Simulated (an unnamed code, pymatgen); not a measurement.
## What does NaZrF3 look like in a diffractometer?

Space group Pm-3m (no. 221), a = 4.3665 Å.

| site | atom | x | y | z |
| --- | --- | --- | --- | --- |
| 1b | Zr | 1/2 | 1/2 | 1/2 |
| 1a | Na | 0 | 0 | 0 |
| 3c | F | 0 | 1/2 | 1/2 |

A made-up structure: cell and coordinates come from a PBE relaxation of a made-up starting structure.

Q: Which lines appear with neutrons of λ = 1.1545 Å between 2° and 90°, and how strong are they (lines of intensity 0.5 or more; isotropic B of 0.79 Å² (Zr), 0.96 Å² (Na) and 1.07 Å² (F))?

```csv
2θ (°),d (Å),I,hkl
15.194,4.3665,46.1,100
21.551,3.0875,14.4,110
26.474,2.5210,41.6,111
30.663,2.1832,100.0,200
34.388,1.9527,34.9,210
37.789,1.7826,9.4,211
43.915,1.5438,93.8,220
46.732,1.4555,22.9,"221, 300"
49.424,1.3808,5.5,310
52.012,1.3165,28.7,311
54.511,1.2605,39.2,222
56.935,1.2110,12.1,320
59.294,1.1670,7.7,321
63.849,1.0916,20.9,400
66.060,1.0590,17.7,"410, 322"
68.234,1.0292,4.4,"411, 330"
70.375,1.0017,14.2,331
72.488,0.9764,63.4,420
74.576,0.9528,13.7,421
76.644,0.9309,2.4,332
80.729,0.8913,50.5,422
82.753,0.8733,7.0,"430, 500"
84.768,0.8563,6.0,"431, 510"
86.776,0.8403,11.7,"511, 333"
```

The strongest lines are 200 at 30.66°, 220 at 43.91° and 420 at 72.49°. Calculated with pymatgen: kinematic powder neutron diffraction, constant wavelength, bound coherent scattering lengths of natural elements, Lorentz factor 1/(sin² θ cos θ), nuclear scattering alone.

Intensity goes as |F|² × multiplicity × Lorentz factor, with F = Σ b exp(−B s²) × Σ exp 2πi(hx + ky + lz) over the elements, s = sin θ/λ (b in fm):

| hkl | s (Å⁻¹) | Zr: b·T × phase sum | Na: b·T × phase sum | F: b·T × phase sum | abs F | m | L | I |
| --- | --- | --- | --- | --- | --- | --- | --- | --- |
| 200 | 0.229 | 6.87 × (1.00) | 3.45 × (1.00) | 5.35 × (3.00) | 26.4 | 6 | 14.8 | 100.0 |
| 210 | 0.256 | 6.80 × (-1.00) | 3.41 × (1.00) | 5.27 × (-1.00) | 8.7 | 24 | 12.0 | 34.9 |
| 111 | 0.198 | 6.94 × (-1.00) | 3.50 × (1.00) | 5.42 × (3.00) | 12.8 | 8 | 19.6 | 41.7 |

For 200, |F| is 100 % of what all atoms in phase would give; for 210 it is 33 %.

What the underlying runs cost (NaZrF3), all on 4 threads of Arm Neoverse V2, shared host:

| program | run | level | atoms | k-mesh | cutoff | wall time |
| --- | --- | --- | --- | --- | --- | --- |
| pymatgen | neutron powder pattern | – | – | – | – | 1.1 s |
| unnamed code | cell relaxation | PBE | 5 | 6×6×6 | 420 eV | 4 s |

[Logs are printed without paths, hosts, clocks, repeated set-up lines and the standing remarks that a program may print on its own settings, such as how far it seeks lower states.]

[A formula made up here can match a known compound.]
